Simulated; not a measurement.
# Simulated STM of W2COS MXene, 2 layers, AA, part 3 of 3

What would an STM show on W2COS MXene, 2 layers, AA at several biases?

Plane-wave DFT, PBE-D3(BJ), built-in PAW (the session's first sound run).

So far. Step 2 (Relaxing the slab): The lattice constant a goes from 3.125 to 3.159 Å.

### 3. Band densities for the images (continued)

Level of this step: plane-wave DFT, PBE-D3(BJ), built-in PAW; Tersoff-Hamann images.

Projected DOS per atom over height of the atomic layer and energy from the Fermi level. Layers: S W C W O S W C W O from below.

Values in states/eV, 22 rows by 10 columns, each cell a mean:
```
0.05 0.18 0.13 0.25 0.05 0.05 0.18 0.12 0.24 0.05
0.07 0.26 0.12 0.26 0.05 0.09 0.28 0.12 0.28 0.06
0.27 0.73 0.13 0.59 0.14 0.27 0.72 0.13 0.58 0.15
0.21 0.50 0.12 0.45 0.10 0.26 0.56 0.13 0.50 0.12
0.86 1.65 0.32 1.24 0.32 0.92 1.87 0.33 1.37 0.33
0.58 2.62 0.23 2.13 0.42 0.49 2.41 0.22 1.94 0.40
0.22 1.32 0.37 1.61 0.24 0.20 1.24 0.37 1.57 0.24
0.08 0.86 0.16 1.41 0.11 0.09 0.92 0.17 1.55 0.13
0.16 0.87 0.17 1.52 0.12 0.16 0.85 0.17 1.49 0.12
0.16 0.56 0.10 0.70 0.12 0.15 0.54 0.10 0.68 0.12
0.16 0.44 0.09 0.53 0.13 0.16 0.44 0.09 0.52 0.12
0.25 0.46 0.11 0.53 0.17 0.27 0.47 0.12 0.54 0.18
0.48 0.37 0.16 0.56 0.24 0.47 0.35 0.16 0.53 0.24
0.24 0.22 0.09 0.28 0.15 0.24 0.23 0.09 0.26 0.16
0.38 0.42 0.12 0.34 0.26 0.43 0.45 0.13 0.35 0.28
0.67 0.49 0.17 0.31 0.37 0.76 0.46 0.19 0.29 0.39
0.71 0.58 0.12 0.30 0.29 0.69 0.61 0.12 0.32 0.34
1.48 0.70 0.29 0.27 0.76 1.65 0.73 0.33 0.24 0.79
1.24 0.46 0.26 0.17 0.63 0.91 0.38 0.20 0.13 0.51
0.62 0.38 0.16 0.21 0.50 0.60 0.49 0.17 0.22 0.57
0.73 0.66 0.23 0.37 0.89 0.80 0.77 0.26 0.37 1.02
1.01 1.01 0.45 0.61 2.15 0.67 0.82 0.44 0.81 2.83
```
Columns: height of the atomic layer (Å) from 8.5 to 21.1 (not evenly spaced); rows upwards: energy from the Fermi level (eV) from -4.97 to 3.92.

Band density in the ca plane at fractional y = 0.333, with atoms of W and O within 0.2 Å of it.

Ten steps, logarithmic in the rise over the least value, from '0' (0.00 Å⁻³) to '9' (0.24 Å⁻³), each cell a mean:
```
00123444677655554344321123445687655554454310
00011246777765433688631111257777765424788531
00000147877875324899741000258877875315999631
00011246777765433687631112346787765434787521
00123444677655565344311234445677555664344210
01235554455545677532111245554455455677431100
01245554344445578641001345553344445687531000
01234554456555676532111245554455555676422100
```
Columns run along c (16.0 Å, from fractional 0.23 to 0.77 of the cell), rows up along a (3.2 Å). Atoms in or near the plane, at fractional coordinates: W at (0.34, 0.67), O at (0.45, 0.67), W at (0.60, 0.67), O at (0.71, 0.67).

Band density in the ca plane at fractional y = 0.333, with atoms of W and O within 0.2 Å of it.

Values in Å⁻³, 5 rows by 16 columns, each cell a mean:
```
0.00 0.00 0.00 0.00 0.00 0.01 0.03 0.11 0.06 0.04 0.05 0.05 0.01 0.02 0.06 0.12
0.00 0.00 0.00 0.00 0.00 0.00 0.06 0.12 0.11 0.02 0.20 0.18 0.00 0.01 0.11 0.12
0.00 0.00 0.00 0.00 0.00 0.01 0.03 0.11 0.06 0.04 0.06 0.05 0.01 0.02 0.06 0.12
0.00 0.00 0.00 0.00 0.00 0.03 0.04 0.04 0.04 0.07 0.05 0.01 0.01 0.05 0.03 0.04
0.00 0.00 0.00 0.00 0.00 0.03 0.04 0.03 0.04 0.08 0.04 0.00 0.01 0.05 0.03 0.04
```
Columns run along c (16.0 Å, from fractional 0.09 to 0.63 of the cell), rows up along a (3.2 Å). Atoms in or near the plane, at fractional coordinates: W at (0.34, 0.67), O at (0.45, 0.67), W at (0.60, 0.67).

Band density in the ca plane at fractional y = 0.333, with atoms of W and O within 0.2 Å of it.

Ten steps, logarithmic in the rise over the least value, from '0' (0.00 Å⁻³) to '9' (0.70 Å⁻³), each cell a mean:
```
33444211234455676555433444210000000000000000
36887421112466777654336887420000000000000000
37999521002467667753237999521000000000000000
35787421123456776654335787420000000000000000
43443211344555665555543443210000000000000000
65321112455554444445665321100000000000000000
76321012456554344444675321000000000000000000
54321112355554554445554321100000000000000000
```
Columns run along c (16.0 Å, from fractional 0.42 to 0.96 of the cell), rows up along a (3.2 Å). Atoms in or near the plane, at fractional coordinates: O at (0.45, 0.67), W at (0.60, 0.67), O at (0.71, 0.67).

By hand: a state at energy E under a flat barrier decays with κ = 0.512 √(barrier in eV) Å⁻¹. For the window at +1.2 V the mean barrier is 5.77 − (+0.60) = 5.17 eV, so κ = 1.17 Å⁻¹ for states at the zone centre; the fit gives 1.30 Å⁻¹. It is larger, as for states with momentum along the surface, which decay faster.

Over the biases and setpoints the corrugation runs from 0.026 to 0.42 Å.

### 4. The same run with other settings

A run with a changed input: it repeats the earlier run that gave the images with kpoints.mp_grid.grid from [24, 24, 1] to [6, 6, 1]; its output block differs too.

input.yaml reads:

```yaml
crystal:
  lattice:
    - [3.1592163512, 0.0, 0.0]
    - [-1.5796081756, 2.7359616162, 0.0]
    - [0.0, 0.0, 29.5806703802]
  atoms:
    - { symbol: S, position: [0.3333333333, 0.6666666667, 0.2873498095] }
    - { symbol: W, position: [0.6666666667, 0.3333333333, 0.3432103891] }
    - { symbol: C, position: [0.0, 0.0, 0.3811368406] }
    - { symbol: W, position: [0.3333333333, 0.6666666667, 0.4170638111] }
    - { symbol: O, position: [0.6666666667, 0.3333333333, 0.4548404828] }
    - { symbol: S, position: [0.3333333333, 0.6666666667, 0.545287407] }
    - { symbol: W, position: [0.6666666667, 0.3333333333, 0.6008949275] }
    - { symbol: C, position: [0.0, 0.0, 0.6389613632] }
    - { symbol: W, position: [0.3333333333, 0.6666666667, 0.675046438] }
    - { symbol: O, position: [0.6666666667, 0.3333333333, 0.7126501905] }
kpoints:
  mp_grid: { grid: [6, 6, 1] }
hamiltonian:
  xc: pbe
  dispersion: d3bj
scf:
  occupations: { method: fermi_dirac, width: 0.05 }
  convergence: { dr2_threshold: 1.0e-09 }
  n_extra_bands: 18
efield:
  axis: 3
  dipole_correction: true
  ramp_position: 0.97
  ramp_width: 0.06
output:
  band_densities: [{ e_range: [-2.0, 0] }, { e_range: [0, 2.0] }]
  write_potential: true
  write_density: true
  volumetric_format: npy
```

Launch:

```
dft run input.yaml --threads 2 --pin off --max-ram 3072MiB --backend cpu --events-out ev --progress --plain --runs-dir out
```

Numbers of over 12 decimals in the logs are rounded to 6 here.

Log:

```text
[...]
Crystal: 10 atoms, lattice volume = 255.680 Å³
Basis set: ecut = 420 eV, 4935 PW (Γ)
Bands: 62, of which v1, the nominal top of the filled ones, is band 44 counted from 1 (43 counted from 0)
Symmetry: 6 space group operations
[...]
k-points: 7 of 36 (time reversal used)
[...]
SCF iter   1: F=—  HF=-44984.026083 eV  |F-HF|=—  |Δ(HF+E_count)|=         —  Δρ=1.02e-2  dr2=5.95e0  ethr=1.77e-3  p=-0.015 e·Å  D=-1.07e-2 V/Å  ΔV_dip=0.32 eV  dr2_dipole=3.25e0  V_vac-E_F(+/−)=5.76/5.45 eV  ⟨swp⟩=9.6  Hψ=2400  notcnv=0  defer=13
[...]
SCF iter  13: F=-44983.923380 eV  HF=-44983.923380 eV  |F-HF|=3.57e-10  |Δ(HF+E_count)|=  5.89e-10  Δρ=2.45e-7  dr2=4.66e-10  ethr=1.14e-12  p=-0.040 e·Å  D=-2.84e-2 V/Å  ΔV_dip=0.84 eV  dr2_dipole=6.54e-13  V_vac-E_F(+/−)=5.94/5.10 eV  ⟨swp⟩=16.4  Hψ=1807  notcnv=0
SCF 1 converged in 13 iterations: F = -44983.923380 eV  dr2 = 4.66e-10
[...]
SCF converged after 13 iterations
Free energy (F): -44983.923380 eV
[...]
Internal energy: -44983.876526 eV  (E = F + TS)
E sigma→0 (E₀):  -44983.899953 eV
Entropy (-TS):   -0.046854 eV (-4.685 meV/atom)
Fermi energy:    5.073766 eV
Dipole field:    D = -0.028386 V/Å  (p = -0.040108 e·Å, saw-weighted, corrected)
Work function:   Φ+ = 5.9416 eV   Φ− = 5.1020 eV
[...]
--- Band table (eV; the first three rows and the last of 7) ---
  k-point 0: bands = [... 40 lower, 3.9714, 3.9714, 4.0073, 4.0073, 4.1386, 4.2589, 5.9013, 5.9013, ... 14 higher]
  k-point 1: bands = [... 40 lower, 2.8924, 3.0283, 4.3742, 4.4281, 4.9893, 5.1482, 5.9848, 6.0529, ... 14 higher]
  k-point 2: bands = [... 40 lower, 2.6066, 2.6438, 5.0524, 5.0725, 5.6414, 5.7824, 6.3085, 6.3554, ... 14 higher]
  k-point 6: bands = [... 40 lower, 4.2827, 4.4791, 4.5884, 4.6737, 4.9482, 4.9897, 6.6305, 6.8033, ... 14 higher]
--- Band densities, each state counted as filled ---
  window                                       electrons  max residual (eV)  cut levels
  e_range: [-2, 0]                              6.666667             6.1e-6           0
  e_range: [0, 2]                              11.222222             4.7e-4           0
```

Elapsed: 7.4 s, on 2 threads of Arm Neoverse V2, shared host; peak memory 0.54 GiB; 14 s of CPU time.

```csv
quantity,this run,earlier run,difference
"work function, upper face (eV)",5.942,5.773,0.17
"work function, lower face (eV)",5.102,4.917,0.18
dipole along the normal (e·Å),-0.04011,-0.04087,7.6e-4
decay constant at -2 V (Å⁻¹),1.446,1.389,0.057
"corrugation at -2 V, setpoint from 2.5 Å (Å)",0.4402,0.3959,0.044
decay constant at +2 V (Å⁻¹),1.191,1.187,0.0042
"corrugation at +2 V, setpoint from 2.5 Å (Å)",0.2054,0.2307,-0.025
```

What moves beyond 0.01 in its unit (for the dipole 0.5 % and 5e-5 e·Å, for corrugations under 0.1 Å a tenth of their size): work function, lower face (+0.185 eV), work function, upper face (+0.169 eV), decay constant at -2 V (+0.0571 Å⁻¹), corrugation at -2 V, setpoint from 2.5 Å (+0.0443 Å) and dipole along the normal (+0.000762 e·Å), among others.

The change shows in the results, which are not taken further.

### 5. A changed input

An input spoilt on purpose, to show how the run answers: it repeats the earlier run that gave the images with efield.amplitude to 1.5, and scf.max_iter set to 50; its output block differs too.

input.yaml, as its differences from that of step 4:

```diff
@@ -17,3 +17,3 @@
 kpoints:
-  mp_grid: { grid: [6, 6, 1] }
+  mp_grid: { grid: [24, 24, 1] }
 hamiltonian:
@@ -25,2 +25,3 @@
   n_extra_bands: 18
+  max_iter: 50
 efield:
@@ -30,2 +31,3 @@
   ramp_width: 0.06
+  amplitude: 1.5
 output:
```

Log:

```text
[...]
Crystal: 10 atoms, lattice volume = 255.680 Å³
Basis set: ecut = 420 eV, 4935 PW (Γ)
Bands: 62, of which v1, the nominal top of the filled ones, is band 44 counted from 1 (43 counted from 0)
Symmetry: 6 space group operations
[...]
k-points: 61 of 576 (time reversal used)
[...]
SCF iter   1: F=—  HF=-44994.173587 eV  |F-HF|=—  |Δ(HF+E_count)|=         —  Δρ=9.87e-2  dr2=8.90e1  ethr=3.10e-3  p=1.295 e·Å  D=9.17e-1 V/Å  ΔV_dip=-27.12 eV  dr2_dipole=4.16e1  V_vac-E_F(+/−)=15.24/6.27 eV  ⟨swp⟩=10.5  Hψ=22486  notcnv=0  defer=162
[...]
SCF iter  12: F=-44984.664824 eV  HF=-44984.664824 eV  |F-HF|=4.87e-10  |Δ(HF+E_count)|=   3.39e-9  Δρ=4.90e-7  dr2=6.89e-10  ethr=1.14e-12  p=0.971 e·Å  D=6.88e-1 V/Å  ΔV_dip=-20.34 eV  dr2_dipole=3.02e-12  V_vac-E_F(+/−)=15.66/0.37 eV  ⟨swp⟩=20.4  Hψ=22315  notcnv=0
WARN: efield: at this solve's end the planar-averaged density reaches 5.76e-5 e/Å³ inside the ramp window [0.9362, 0.1471] (bound 1e-5 e/Å³); the window's nearer edge stands 4.15 Å from this solve's nearest atom along the axis. Its free energy, forces, stress, dipole, levels and responses can be off, and this figure does not tell by how much. A short vacuum, a low `basis.ecutwfc` or `basis.ecutrho_ratio` and negative occupations (`scf.occupations.method`) can put density there. See the manual's quickstart, § The vacuum guard
SCF 1 converged in 12 iterations: F = -44984.664824 eV  dr2 = 6.89e-10
[...]
SCF converged after 12 iterations
Free energy (F): -44984.664824 eV
[...]
Internal energy: -44984.639938 eV  (E = F + TS)
E sigma→0 (E₀):  -44984.652381 eV
Entropy (-TS):   -0.024886 eV (-2.489 meV/atom)
Fermi energy:    4.995194 eV
Dipole field:    D = 0.687523 V/Å  (p = 0.971456 e·Å, saw-weighted, corrected)
Work function:   not extracted (applied field tilts the vacuum); planar V_es + V_field profile in the machine report
[...]
Vacuum region:   at the solve's end the planar-averaged density reaches 5.76e-5 e/Å³ inside the ramp window [0.9362, 0.1471] (bound 1e-5 e/Å³)
[...]
--- Band table (eV; the first three rows and the last of 61) ---
  k-point 0: bands = [... 40 lower, 3.6348, 3.6348, 3.7924, 3.7924, 3.8552, 4.0221, 5.6130, 5.6130, ... 14 higher]
  k-point 1: bands = [... 40 lower, 3.4277, 3.5796, 3.6948, 3.8546, 4.0643, 4.2157, 5.6281, 5.6442, ... 14 higher]
  k-point 2: bands = [... 40 lower, 3.1453, 3.3092, 3.8242, 3.9875, 4.2978, 4.4665, 5.6622, 5.7412, ... 14 higher]
  k-point 60: bands = [... 40 lower, 3.9866, 4.2301, 4.2634, 4.4332, 4.6326, 4.7689, 6.3217, 6.5343, ... 14 higher]
--- Band densities, each state counted as filled ---
  window                                       electrons  max residual (eV)  cut levels
  e_range: [-2, 0]                              5.833333             7.5e-6           0
  e_range: [0, 2]                              14.513889             5.0e-4           0
```

It took 80 s on 2 threads; peak memory 1.2 GiB.

```
                                    quantity  this run  earlier run  difference
               dipole along the normal (e·Å)    0.9715     -0.04087         1.0
                decay constant at -2 V (Å⁻¹)     1.890        1.389        0.50
corrugation at -2 V, setpoint from 2.5 Å (Å)    0.3972       0.3959      0.0013
                decay constant at +2 V (Å⁻¹)     1.754        1.187        0.57
corrugation at +2 V, setpoint from 2.5 Å (Å)    0.2658       0.2307       0.035
```

The applied field differs between the two, so the dipoles differ in any case.

Besides the dipole, what moves beyond 0.01 in its unit (for the dipole 0.5 % and 5e-5 e·Å, for corrugations under 0.1 Å a tenth of their size): decay constant at +2 V (+0.567 Å⁻¹), decay constant at -2 V (+0.5 Å⁻¹) and corrugation at +2 V, setpoint from 2.5 Å (+0.0351 Å).

In so strong a field the program warns of density in the ramp of the sawtooth; these numbers are not the system's.

### 6. Outcome

| Item | Value |
| --- | --- |
| work function | 5.77 eV |
| filled states, sample bias -1.2 V, setpoint the mean density at 2.5 Å | corrugation 0.33 Å, highest over O |
| filled states, sample bias -1.2 V, setpoint the mean density at 4 Å | corrugation 0.081 Å, highest over O |
| filled states, sample bias -2 V, setpoint the mean density at 2.5 Å | corrugation 0.40 Å, highest over O |
| filled states, sample bias -2 V, setpoint the mean density at 4 Å | corrugation 0.11 Å, highest over O |
| filled states, sample bias -2.8 V, setpoint the mean density at 2.5 Å | corrugation 0.42 Å, highest over O |
| filled states, sample bias -2.8 V, setpoint the mean density at 4 Å | corrugation 0.12 Å, highest over O |
| empty states, sample bias +1.2 V, setpoint the mean density at 2.5 Å | corrugation 0.23 Å, highest over O |
| empty states, sample bias +1.2 V, setpoint the mean density at 4 Å | corrugation 0.054 Å, highest over O |
| empty states, sample bias +2 V, setpoint the mean density at 2.5 Å | corrugation 0.23 Å, highest over O |
| empty states, sample bias +2 V, setpoint the mean density at 4 Å | corrugation 0.053 Å, highest over O |
| empty states, sample bias +2.8 V, setpoint the mean density at 2.5 Å | corrugation 0.15 Å, highest over O |
| empty states, sample bias +2.8 V, setpoint the mean density at 4 Å | corrugation 0.026 Å, highest over O |

**Reading.** The bright spots lie over O in the filled states and over O in the empty states, with corrugations from 0.026 to 0.42 Å. Between 3 and 5 Å the density falls as exp(−2κz) with κ from 1.09 to 1.43 Å⁻¹, so the current drops by a factor of 8.9 to 17 per ångström. The Tersoff-Hamann model takes an s-wave tip and leaves out forces between tip and sample. Images nearer than 3 Å are at the edge of what it can describe. The main runs have no spin polarisation; a magnetic state could lie lower and would change these results. Spin-orbit coupling is left out, which matters for the bands of elements this heavy. The MXene's terminations sit over the metal atoms of its far layer; the site over carbon or nitrogen, which some compounds prefer, was not run.

[Logs are printed without paths, hosts, clocks, repeated set-up lines and the standing remarks that a program may print on its own settings, such as how far it seeks lower states.]

[Hosts, paths, dates, database ids (printed as entryN), source tags and the programs' standing remarks are cut or masked in the printed files.]
